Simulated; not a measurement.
# Calculated records

```xyz
2
Lattice="7.500 0.000 0.000 0.000 7.500 0.000 0.000 0.000 4.485" Properties=species:S:1:pos:R:3 subject="linear Rh chain, moments started antiparallel under tension and compression" method="DFT PBE, plane waves, PAW; relaxation of a chain's period (and 1 further level or step)" program="unnamed code" settings_of_one_run="cutoff 420 eV, 1×1×15 k-mesh, Fermi-Dirac occupations, smearing width 0.05 eV, collinear spin, starting moments 1 -1 μB" cost="10 runs, 10 min in all on 4 threads of Arm Neoverse V2, shared host (the runs of this entry)" notes="In doubt: warnings of the run leave room for a lower electronic state (in some of the runs), so energies may not be the lowest and differences between runs may mislead. Values taken over the cell’s volume include its vacuum. The program’s warnings: seeded moment not kept. No search over magnetic orders was made; another may lie lower." relaxed_cell_length="4.485 Å" conductance_at_period_x_0p88="4.50 G₀" conductance_at_period_x_1p0="4.74 G₀" conductance_at_period_x_1p13="4.92 G₀" conductance_at_period_x_1p3="1.96 G₀" absolute_moment_at_period_x_0p88="0.0810 μB" absolute_moment_at_period_x_1p0="0.392 μB" absolute_moment_at_period_x_1p3="3.86 μB"
Rh    3.750    3.750    0.000
Rh    3.750    3.750    2.243
```

[Logs are printed without paths, hosts, clocks, repeated set-up lines and the standing remarks that a program may print on its own settings, such as how far it seeks lower states.]

[Hosts, paths, dates, database ids (printed as entryN), source tags and the programs' standing remarks are cut or masked in the printed files.]
